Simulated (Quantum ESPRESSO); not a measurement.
# Si (4H polytype, cell built by hand): band edges, effective masses and transport, part 3 of 7

Aim: where do the bands of Si (4H polytype, cell built by hand) have their extrema, how heavy are electrons and holes, and what Seebeck coefficient follows?

Quantum ESPRESSO 7.5; DFT PBEsol, scalar-relativistic, plane waves, GBRV ultrasoft pseudopotentials.

So far, gap on the ground-state mesh (eV): step 2 (a first look on a coarse mesh) 0.426; step 3 (relaxing the structure) 0.450. The relaxed cell has a = 3.832, c = 12.587 Å (conventional setting).

This is not the structure that Si takes at ambient pressure and room temperature (diamond type); it is a model or a phase of other conditions.

## Step 4: Ground state

The self-consistent density of the unstrained cell, on which its band runs build.

File scf.in:

```
 &control
    calculation='scf',
    prefix='x',
    outdir='./tmp',
    pseudo_dir='./pseudo',
    tprnfor=.true.,
    tstress=.true.,
 /
 &system
    ibrav=0,
    nat=8,
    ntyp=1,
    ecutwfc=40.0,
    ecutrho=240.0,
    occupations='fixed',
    nbnd=18,
 /
 &electrons
    conv_thr=1.0d-12,
    mixing_beta=0.7,
    electron_maxstep=100,
 /
ATOMIC_SPECIES
 Si     28.0850  Si.upf
CELL_PARAMETERS angstrom
     3.831985191    0.000000000    0.000000000
    -1.915992595    3.318596522    0.000000000
     0.000000000    0.000000000   12.587338741
ATOMIC_POSITIONS crystal
 Si     0.666666667   0.333333333   0.655915678
 Si     0.000000000   0.000000000   0.906746421
 Si     0.333333333   0.666666667   0.155915678
 Si     0.000000000   0.000000000   0.406746421
 Si     0.666666667   0.333333333   0.844084322
 Si     0.000000000   0.000000000   0.093253579
 Si     0.333333333   0.666666667   0.344084322
 Si     0.000000000   0.000000000   0.593253579
K_POINTS automatic
 9 9 4 0 0 0
```

Launch:

```
$ OMP_NUM_THREADS=1 mpirun -n 4 pw.x -nk 4 -in scf.in > scf.out
```

The program printed:

```text
[banner, memory and clock lines left out]
Program PWSCF v.7.5

     Message from routine setup:
     using ibrav=0 with symmetry is DISCOURAGED, use correct ibrav instead

     G-vector sticks info

     bravais-lattice index     =            0
     lattice parameter (alat)  =       7.2414  a.u.
     unit-cell volume          =    1080.2115 (a.u.)^3
     number of atoms/cell      =            8
     number of atomic types    =            1
     number of electrons       =        32.00
     number of Kohn-Sham states=           18
     kinetic-energy cutoff     =      40.0000  Ry
     charge density cutoff     =     240.0000  Ry
     scf convergence threshold =      1.0E-12
     mixing beta               =       0.7000
     number of iterations used =            8  plain     mixing
     Exchange-correlation= SLA  PW   PSX  PSC
                           (   1   4  10   8   0   0   0)

     celldm(1)=   7.241403  celldm(2)=   0.000000  celldm(3)=   0.000000
     celldm(4)=   0.000000  celldm(5)=   0.000000  celldm(6)=   0.000000

     crystal axes: (cart. coord. in units of alat)
               a(1) = (   1.000000   0.000000   0.000000 )
               a(2) = (  -0.500000   0.866025   0.000000 )
               a(3) = (   0.000000   0.000000   3.284809 )

     reciprocal axes: (cart. coord. in units 2 pi/alat)
               b(1) = (  1.000000  0.577350 -0.000000 )
               b(2) = (  0.000000  1.154701  0.000000 )
               b(3) = (  0.000000 -0.000000  0.304432 )

     PseudoPot. # 1 for Si read from file:
     ./pseudo/Si.upf
     Pseudo is Ultrasoft + core correction, Zval =  4.0
     Using radial grid of  899 points,  6 beta functions with:
                l(1) =   0
                l(2) =   0
                l(3) =   1
                l(4) =   1
                l(5) =   2
                l(6) =   2
     Q(r) pseudized with  8 coefficients,  rinner =    0.900   0.900   0.900
                                                       0.900   0.900

     atomic species   valence    mass     pseudopotential
     Si                4.00    28.08500     Si( 1.00)

     24 Sym. Ops., with inversion, found (12 have fractional translation)

   Cartesian axes

     site n.     atom                  positions (alat units)
         1        Si     tau(   1) = (   0.5000000   0.2886751   2.1545576  )
         2        Si     tau(   2) = (   0.0000000   0.0000000   2.9784886  )
         3        Si     tau(   3) = (  -0.0000000   0.5773503   0.5121532  )
         4        Si     tau(   4) = (   0.0000000   0.0000000   1.3360842  )
         5        Si     tau(   5) = (   0.5000000   0.2886751   2.7726556  )
         6        Si     tau(   6) = (   0.0000000   0.0000000   0.3063202  )
         7        Si     tau(   7) = (  -0.0000000   0.5773503   1.1302512  )
         8        Si     tau(   8) = (   0.0000000   0.0000000   1.9487246  )

     number of k points=    36
                       cart. coord. in units 2pi/alat
        k(    1) = (   0.0000000   0.0000000   0.0000000), wk =   0.0061728
        k(    2) = (   0.0000000   0.0000000   0.0761079), wk =   0.0123457
        k(    3) = (   0.0000000   0.0000000  -0.1522159), wk =   0.0061728
        k(    4) = (   0.0000000   0.1283001   0.0000000), wk =   0.0370370
        k(    5) = (   0.0000000   0.1283001   0.0761079), wk =   0.0740741
        k(    6) = (   0.0000000   0.1283001  -0.1522159), wk =   0.0370370
        k(    7) = (   0.0000000   0.2566001   0.0000000), wk =   0.0370370
        k(    8) = (   0.0000000   0.2566001   0.0761079), wk =   0.0740741
        k(    9) = (   0.0000000   0.2566001  -0.1522159), wk =   0.0370370
        k(   10) = (   0.0000000   0.3849002   0.0000000), wk =   0.0370370
        k(   11) = (   0.0000000   0.3849002   0.0761079), wk =   0.0740741
        k(   12) = (   0.0000000   0.3849002  -0.1522159), wk =   0.0370370
        k(   13) = (   0.0000000   0.5132002   0.0000000), wk =   0.0370370
        k(   14) = (   0.0000000   0.5132002   0.0761079), wk =   0.0740741
        k(   15) = (   0.0000000   0.5132002  -0.1522159), wk =   0.0370370
        k(   16) = (   0.1111111   0.1924501   0.0000000), wk =   0.0370370
[...]
k(   29) = (   0.2222222   0.3849002   0.0761079), wk =   0.0740741
        k(   30) = (   0.2222222   0.3849002  -0.1522159), wk =   0.0370370
        k(   31) = (   0.2222222   0.5132002   0.0000000), wk =   0.0740741
        k(   32) = (   0.2222222   0.5132002   0.0761079), wk =   0.1481481
        k(   33) = (   0.2222222   0.5132002  -0.1522159), wk =   0.0740741
        k(   34) = (   0.3333333   0.5773503   0.0000000), wk =   0.0123457
        k(   35) = (   0.3333333   0.5773503   0.0761079), wk =   0.0246914
        k(   36) = (   0.3333333   0.5773503  -0.1522159), wk =   0.0123457

     Dense  grid:    67839 G-vectors     FFT dimensions: (  36,  36, 120)

     Smooth grid:    36905 G-vectors     FFT dimensions: (  30,  30,  96)

     Initial potential from superposition of free atoms

     starting charge      31.9948, renormalised to      32.0000
     Starting wfcs are   32 randomized atomic wfcs

     per-process dynamical memory:    59.2 Mb

     Self-consistent Calculation

     iteration #  1     ecut=    40.00 Ry     beta= 0.70
     Davidson diagonalization with overlap
     ethr =  1.00E-02,  avg # of iterations =  2.5

     Threshold (ethr) on eigenvalues was too large:
     Diagonalizing with lowered threshold

     Davidson diagonalization with overlap
     ethr =  6.32E-04,  avg # of iterations =  1.1

     total energy              =     -76.46619517 Ry
     estimated scf accuracy    <       0.21700436 Ry

     iteration #  2     ecut=    40.00 Ry     beta= 0.70
     Davidson diagonalization with overlap
     ethr =  6.78E-04,  avg # of iterations =  1.1

     total energy              =     -76.47639467 Ry
     estimated scf accuracy    <       0.00788518 Ry

     iteration #  3     ecut=    40.00 Ry     beta= 0.70
     Davidson diagonalization with overlap
     ethr =  2.46E-05,  avg # of iterations =  6.8

     total energy              =     -76.47802645 Ry
     estimated scf accuracy    <       0.00053784 Ry

     iteration #  4     ecut=    40.00 Ry     beta= 0.70
     Davidson diagonalization with overlap
     ethr =  1.68E-06,  avg # of iterations =  5.0

     total energy              =     -76.47824352 Ry
     estimated scf accuracy    <       0.00074352 Ry

     iteration #  5     ecut=    40.00 Ry     beta= 0.70
     Davidson diagonalization with overlap
     ethr =  1.68E-06,  avg # of iterations =  2.3

     total energy              =     -76.47839249 Ry
[...]
iteration # 10     ecut=    40.00 Ry     beta= 0.70
     Davidson diagonalization with overlap
     ethr =  9.62E-12,  avg # of iterations =  3.2

     total energy              =     -76.47839888 Ry
     estimated scf accuracy    <          4.2E-10 Ry

     iteration # 11     ecut=    40.00 Ry     beta= 0.70
     Davidson diagonalization with overlap
     ethr =  1.32E-12,  avg # of iterations =  2.4

     total energy              =     -76.47839888 Ry
     estimated scf accuracy    <          7.4E-11 Ry

     iteration # 12     ecut=    40.00 Ry     beta= 0.70
     Davidson diagonalization with overlap
     ethr =  2.31E-13,  avg # of iterations =  2.8

     total energy              =     -76.47839888 Ry
     estimated scf accuracy    <          9.4E-12 Ry

     iteration # 13     ecut=    40.00 Ry     beta= 0.70
     Davidson diagonalization with overlap
     ethr =  1.00E-13,  avg # of iterations =  1.1

     total energy              =     -76.47839888 Ry
     estimated scf accuracy    <          1.8E-12 Ry

     iteration # 14     ecut=    40.00 Ry     beta= 0.70
     Davidson diagonalization with overlap
     ethr =  1.00E-13,  avg # of iterations =  1.0

     End of self-consistent calculation

          k = 0.0000 0.0000 0.0000 (  4673 PWs)   bands (ev):

    -5.8479  -5.0557  -5.0418  -3.5162  -0.8696   2.1560   2.1858   4.9030
     4.9030   5.3576   5.3576   5.5026   5.5026   6.1060   6.2680   6.2680
     7.4836   7.9527

          k = 0.0000 0.0000 0.0761 (  4644 PWs)   bands (ev):

    -5.7967  -5.3926  -4.6258  -3.7186  -0.5708   1.0976   3.3226   4.9373
     4.9373   5.1994   5.1994   5.5695   5.6987   5.6987   6.1783   6.1783
     7.5225   7.8189

          k = 0.0000 0.0000-0.1522 (  4632 PWs)   bands (ev):

    -5.6439  -5.6439  -4.1550  -4.1550   0.1530   0.1530   4.4976   4.4976
     5.0385   5.0385   5.0385   5.0385   5.9600   5.9600   5.9600   5.9600
     7.6402   7.6402

          k = 0.0000 0.1283 0.0000 (  4617 PWs)   bands (ev):

    -5.7035  -4.9125  -4.8995  -3.3705  -0.7934   2.1581   2.1867   3.8187
     4.4025   4.5525   4.5874   5.1289   5.2023   5.2917   5.8845   6.0671
     8.0105   8.2831

          k = 0.0000 0.1283 0.0761 (  4631 PWs)   bands (ev):

    -5.6524  -5.2492  -4.4837  -3.5748  -0.4962   1.1410   3.2393   3.8673
     4.1795   4.6256   4.8427   4.9205   5.0230   5.4513   5.6816   5.9731
     7.9999   8.1845

          k = 0.0000 0.1283-0.1522 (  4658 PWs)   bands (ev):

    -5.5000  -5.5000  -4.0128  -4.0128   0.2182   0.2182   3.9562   3.9562
     4.2905   4.2905   4.7386   4.7386   5.2554   5.2554   5.7393   5.7393
     8.0888   8.0888

          k = 0.0000 0.2566 0.0000 (  4625 PWs)   bands (ev):

    -5.2769  -4.4908  -4.4817  -2.9406  -0.6658   1.6989   1.7714   2.3601
     3.3159   3.3605   3.8108   4.0275   4.6418   4.6576   5.2840   5.6160
     7.4696   8.1037

          k = 0.0000 0.2566 0.0761 (  4613 PWs)   bands (ev):

    -5.2262  -4.8266  -4.0664  -3.1520  -0.3831   1.0232   2.1883   2.5798
     2.8202   3.4795   4.0687   4.1731   4.3878   4.9554   5.2427   5.5165
     7.4001   7.7644

          k = 0.0000 0.2566-0.1522 (  4626 PWs)   bands (ev):

[...]
7.4475   7.4475

          k = 0.0000 0.3849 0.0000 (  4596 PWs)   bands (ev):

[...]
6.9497   7.5987

          k = 0.0000 0.3849 0.0761 (  4604 PWs)   bands (ev):

[...]
6.9109   7.3492

          k = 0.0000 0.3849-0.1522 (  4600 PWs)   bands (ev):

[...]
7.0632   7.0632

          k = 0.0000 0.5132 0.0000 (  4608 PWs)   bands (ev):

[...]
6.7176   7.0757

          k = 0.0000 0.5132 0.0761 (  4619 PWs)   bands (ev):

[...]
6.7668   7.1055

          k = 0.0000 0.5132-0.1522 (  4610 PWs)   bands (ev):

[...]
6.9336   6.9336

          k = 0.1111 0.1925 0.0000 (  4625 PWs)   bands (ev):

[...]
k = 0.1111 0.1925 0.0761 (  4618 PWs)   bands (ev):

[...]
k = 0.1111 0.1925-0.1522 (  4634 PWs)   bands (ev):

[...]
k = 0.1111 0.3208 0.0000 (  4610 PWs)   bands (ev):

[...]
k = 0.1111 0.3208 0.0761 (  4614 PWs)   bands (ev):

[...]
k = 0.1111 0.3208-0.1522 (  4602 PWs)   bands (ev):

[...]
k = 0.1111 0.4491 0.0000 (  4620 PWs)   bands (ev):

[...]
k = 0.1111 0.4491 0.0761 (  4615 PWs)   bands (ev):

[...]
k = 0.1111 0.4491-0.1522 (  4618 PWs)   bands (ev):

[...]
k = 0.1111 0.5774 0.0000 (  4592 PWs)   bands (ev):

[...]
k = 0.1111 0.5774 0.0761 (  4625 PWs)   bands (ev):

[...]
k = 0.1111 0.5774-0.1522 (  4612 PWs)   bands (ev):

[...]
k = 0.2222 0.3849 0.0000 (  4617 PWs)   bands (ev):

[...]
k = 0.2222 0.3849 0.0761 (  4611 PWs)   bands (ev):

[...]
7.9646   8.2591

          k = 0.2222 0.3849-0.1522 (  4610 PWs)   bands (ev):

[...]
8.1539   8.1539

          k = 0.2222 0.5132 0.0000 (  4614 PWs)   bands (ev):

[...]
7.5565   8.2242

          k = 0.2222 0.5132 0.0761 (  4616 PWs)   bands (ev):

[...]
7.7512   7.8943

          k = 0.2222 0.5132-0.1522 (  4610 PWs)   bands (ev):

    -3.2297  -3.2297  -2.2279  -2.2279  -1.0087  -1.0087  -0.1069  -0.1069
     1.9545   1.9545   2.5214   2.5214   3.1981   3.1981   4.2015   4.2015
     7.7520   7.7520

          k = 0.3333 0.5774 0.0000 (  4581 PWs)   bands (ev):

    -2.7015  -2.5223  -2.5223  -2.4046  -1.0463  -0.6831  -0.6831  -0.1738
     1.4053   1.4053   2.4784   2.4784   2.7624   3.5752   3.5752   4.4067
     7.9594   8.3804

          k = 0.3333 0.5774 0.0761 (  4614 PWs)   bands (ev):

    -2.6677  -2.5221  -2.5221  -2.4618  -0.9227  -0.6866  -0.6866  -0.3170
     1.4724   1.4724   2.3121   2.3121   2.9860   3.7308   3.7308   4.1174
     7.7399   7.7399

          k = 0.3333 0.5774-0.1522 (  4614 PWs)   bands (ev):

    -2.5755  -2.5755  -2.5219  -2.5219  -0.6901  -0.6901  -0.6290  -0.6290
     1.5626   1.5626   2.1438   2.1438   3.5239   3.5239   3.8692   3.8692
     7.4333   7.4333

     highest occupied, lowest unoccupied level (ev):     6.2680    6.7176

!    total energy              =     -76.47839888 Ry
     estimated scf accuracy    <          8.1E-14 Ry

     The total energy is the sum of the following terms:
     one-electron contribution =      20.36916233 Ry
     hartree contribution      =       4.41466030 Ry
     xc contribution           =     -34.10968888 Ry
     ewald contribution        =     -67.15253263 Ry

     convergence has been achieved in  14 iterations

     Forces acting on atoms (cartesian axes, Ry/au):

     atom    1 type  1   force =     0.00000000    0.00000000   -0.00000629
     atom    2 type  1   force =     0.00000000    0.00000000   -0.00000736
     atom    3 type  1   force =     0.00000000    0.00000000   -0.00000629
     atom    4 type  1   force =     0.00000000    0.00000000   -0.00000736
     atom    5 type  1   force =     0.00000000   -0.00000000    0.00000629
     atom    6 type  1   force =    -0.00000000   -0.00000000    0.00000736
     atom    7 type  1   force =     0.00000000   -0.00000000    0.00000629
     atom    8 type  1   force =     0.00000000   -0.00000000    0.00000736

     Total force =     0.000019     Total SCF correction =     0.000001

     Computing stress (Cartesian axis) and pressure

          total   stress  (Ry/bohr**3)                   (kbar)     P=       -0.00
  -0.00000006   0.00000000   0.00000000           -0.01        0.00        0.00
   0.00000000  -0.00000006   0.00000000            0.00       -0.01        0.00
   0.00000000   0.00000000   0.00000002            0.00        0.00        0.00

     XML data file, charge density, pseudopotentials, collected wavefunctions
```

Run time: 31 s. Hardware: 4 MPI ranks of Arm Neoverse V1, shared host; peak memory 0.15 GiB; 2 min of CPU time.

At this level the gap is 0.45 eV on the k-mesh of the self-consistent run, which can miss the band edges.

(Part 3 of 7 ends here.)

[Launcher and loader lines and one remark on files are left out of these logs.]

[Logs are printed without paths, hosts, clocks, repeated set-up lines and the standing remarks that a program may print on its own settings, such as how far it seeks lower states.]

[Hosts, paths, dates, database ids (printed as entryN), source tags and the programs' standing remarks are cut or masked in the printed files.]
